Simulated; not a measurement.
# GeSe2 monolayer (2H) under biaxial strain in the plane of the sheet, part 3 of 3

Aim: how do the optical modes of GeSe2 monolayer (2H) shift and split under this strain?

DFT PBE, scalar-relativistic, plane waves, PAW; PAW set soft_1.

So far, highest optical mode at the zone centre (no LO-TO term) (cm⁻¹): step 4 (zone-centre response at rest) 181; step 6 (strain 5 %) 176.

## Step 7: Relaxation of a member: biaxial strain of -3 % in the plane of the sheet (continued)

Relaxation path:

| step | energy less that of the first step (eV) | largest force component (eV/Å) |
| --- | --- | --- |
| 1 | 0.0000 | 0.0994 |
| 2 | -0.0012 | 0.0289 |
| 3 | -0.0014 | 0.0039 |
| 4 | -0.0014 | 0.0015 |
| 5 | -0.0014 | 0.0000 |

The run keeps the 12 symmetry operations that it works with, so distortions that break them were not tested.

The atoms that moved most (Å):

| atom | dx | dy | dz | length |
| --- | --- | --- | --- | --- |
| Se2 | 0.000 | 0.000 | 0.014 | 0.014 |
| Se3 | 0.000 | 0.000 | -0.014 | 0.014 |

Final coordinates:

```
Ge Se
1.0
     3.42811    0.00000    0.00000
    -1.71405    2.96883    0.00000
     0.00000    0.00000   30.46000
Ge Se
1 2
Direct
  0.33333 0.66667 0.32830
  0.66667 0.33333 0.38467
  0.66667 0.33333 0.27193
```

This step gave:

```
area per atom : 3.392 Å²
```

The largest force component left is 0.040 meV/Å.

## Step 8: Zone-centre modes of the member: biaxial strain of -3 % in the plane of the sheet

The zone-centre modes follow for biaxial strain of -3 % in the plane of the sheet.

File input.yaml:

```yaml
crystal:
  lattice:
    - [3.4281089123, 0.0, 0.0]
    - [-1.7140544561, 2.968829405, 0.0]
    - [0.0, 0.0, 30.46]
  atoms:
    - { symbol: Ge, position: [0.3333333333, 0.6666666667, 0.3282994091] }
    - { symbol: Se, position: [0.6666666667, 0.3333333333, 0.3846653142] }
    - { symbol: Se, position: [0.6666666667, 0.3333333333, 0.271933504] }
  periodic: [true, true, false]
kpoints:
  mp_grid: { grid: [15, 15, 1] }
hamiltonian:
  xc: pbe
  pseudopotentials: { kind: paw, paw: { folder: soft_1 } }
scf:
  occupations: { method: methfessel_paxton, width: 0.2 }
output:
  eigenvalues: true
phonons:
  method: dfpt
```

Launch:

```console
$ dft run input.yaml --threads 4 --pin off --max-ram 16384MiB --backend cpu --events-out ev --progress --plain --runs-dir out
```

Numbers of over 12 decimals in the logs are rounded to 6 here.

What it wrote:

```text
[...]
Crystal: 3 atoms, lattice volume = 310.006 Å³
Basis set: ecut = 420 eV, 6041 PW (Γ), exchange–correlation on 48×48×432 points (8 copies of the dense FFT grid, shifted against one another)
Bands: 28, of which v1, the nominal top of the filled ones, is band 23 counted from 1 (22 counted from 0)
Symmetry: 12 space group operations
[...]
k-point 63: bands = [... 19 lower, -9.6299, -9.1640, -7.2298, -6.3278, -4.9668, -2.5773, -0.4960, -0.1429, ... 1 higher]
  ° read free of the cell's end (the report's vacuum.weakly_bound_levels)
[...]
ASR residual: 9.991e-5 → 0.000e0 eV/Å²; symmetrization residual: 3.793e-5 eV/Å²
[...]
ASR residual per site (eV/Å²): 2.59e-5 9.99e-5 3.72e-5
  Γ frequencies (cm⁻¹): -57.27 -57.27 0.00 0.00 0.00 133.49 133.49 143.65 154.96
[...]
[key lines of the parts left out:]
SCF converged after 11 iterations
Free energy (F): -15232.622739 eV
Fermi energy:    -5.446097 eV
```

The job ended after 1.7 min (4 threads of Arm Neoverse V1, shared host; peak memory 2 GiB; 6.4 min of CPU time).

This step gave:

```
sum-rule residual before enforcement                    : 9.99e-5 eV/Å²
highest optical mode at the zone centre (no LO-TO term) : 155.0 cm⁻¹
lowest optical zone-centre mode                         : -57.27 cm⁻¹
```

Patterns of degenerate modes are one choice out of their space. The modes at Γ (shares of kinetic energy by element, %) (negative means imaginary):

| mode | frequency (cm⁻¹) | symmetry | Ge % | Se % |
| --- | --- | --- | --- | --- |
| 1 | -57.3 | E'' | 0 | 100 |
| 2 | -57.3 | E'' | 0 | 100 |
| 3 | 0.0 | acoustic | 32 | 68 |
| 4 | 0.0 | acoustic | 31 | 69 |
| 5 | 0.0 | acoustic | 32 | 68 |
| 6 | 133.5 | E' | 68 | 32 |
| 7 | 133.5 | E' | 68 | 32 |
| 8 | 143.7 | A1' | 0 | 100 |
| 9 | 155.0 | A2'' | 68 | 32 |

Displacements in mode 2 (-57.3 cm⁻¹), the largest set to 1:
```
Ge1  0.00  0.00  0.00
Se2  0.55  1.00  0.00
Se3 -0.55 -1.00  0.00
```

Displacements in mode 9 (155.0 cm⁻¹), the largest set to 1:
```
Ge1  0.00  0.00  1.00
Se2  0.00  0.00 -0.46
Se3  0.00  0.00 -0.46
```

The lowest optical mode is imaginary, 57.3i cm⁻¹, so the energy falls along it, and the highest lies at 155.0 cm⁻¹.

Between step 4 and this run (strain -3 %) the value for the highest optical mode at the zone centre (no LO-TO term) moves from 181 cm⁻¹ to 155 cm⁻¹ (-14 %).

## Step 9: All members side by side

The members are set side by side, also those not shown above.

Energies are extrapolated to zero smearing, and E0 is that at rest; imaginary frequencies occur in the series; the cell is clamped and the atoms are relaxed; all runs use 15×15×1 k points and Methfessel-Paxton smearing of 0.2 eV. State of the crystal along the series:

| strain (%) | E - E0 (meV/atom) |
| --- | --- |
| -3 | 18.27 |
| -2 | 8.105 |
| -1 | 2.025 |
| 0 | 0 |
| 1 | 1.806 |
| 2 | 7.303 |
| 3 | 16.46 |
| 4 | 29.02 |
| 5 | 44.46 |

Optical modes are counted from below at rest and tracked from member to member by their patterns, and modes that stay within 0.3 cm⁻¹ of each other stand once; labels, where given, are those at rest; imaginary frequencies occur in the series; the cell is clamped and the atoms are relaxed; all runs use 15×15×1 k points and Methfessel-Paxton smearing of 0.2 eV. Optical modes along the series:

| strain (%) | optical mode 1 E'' (cm⁻¹) | optical mode 2 E' (cm⁻¹) | optical mode 3 A2'' (cm⁻¹) | optical mode 4 A1' (cm⁻¹) |
| --- | --- | --- | --- | --- |
| -3 | -57.27 | 133.5 | 155 | 143.7 |
| -2 | -71.16 | 138.6 | 164.4 | 170.8 |
| -1 | -80.12 | 136.2 | 169.2 | 177.8 |
| 0 | -87.9 | 132.1 | 172.1 | 181.1 |
| 1 | -95.3 | 127.1 | 173.4 | 184.6 |
| 2 | -102.3 | 121.8 | 173.2 | 187.1 |
| 3 | -108 | 116.5 | 172.6 | 185.8 |
| 4 | -112 | 111.6 | 173.1 | 181.4 |
| 5 | -114.6 | 107.2 | 174.8 | 176 |

Value and slope at zero strain of a cubic (a lower polynomial where under five rows exist) through the rows within 2 % of rest. Slopes at rest:

| mode | frequency (cm⁻¹) | shift per percent of strain (cm⁻¹) |
| --- | --- | --- |
| optical mode 2 E' | 132.1 | -4.64 |
| optical mode 3 A2'' | 172.1 | 2.03 |
| optical mode 4 A1' | 181.5 | 3.12 |

## Step 10: Summary of results

| Item | Value |
| --- | --- |
| members | 9 |
| highest optical mode at the zone centre (no LO-TO term), at rest | 181.1 cm⁻¹ |
| optical mode 2 E', shift per percent | -4.64 cm⁻¹ |
| optical mode 3 A2'', shift per percent | 2.03 cm⁻¹ |
| optical mode 4 A1', shift per percent | 3.12 cm⁻¹ |

**Reading.** Within 2 % of rest optical mode 2 E', optical mode 3 A2'' and optical mode 4 A1' bend away from a straight line, so a single slope holds only near rest. A mode is imaginary at strain (%) -3, -2, -1, 0, 1, 2, 3, 4 and 5, where this structure is not a minimum. These are harmonic frequencies at zero temperature: anharmonic shifts, linewidths and thermal expansion are left out. With no gap, or one that is small against the smearing, the frequencies hang on the k mesh and the smearing, most of all near Kohn anomalies. A semilocal functional can close a gap that the real compound would have, so the metallic treatment may be an artefact of the level. The starting cell was built on a prototype and not taken from a measurement. Only the zone centre was solved, so an instability at another wavevector cannot show here.

[Logs are printed without paths, hosts, clocks, repeated set-up lines and the standing remarks that a program may print on its own settings, such as how far it seeks lower states.]

[Hosts, paths, dates, database ids (printed as entryN), source tags and the programs' standing remarks are cut or masked in the printed files.]
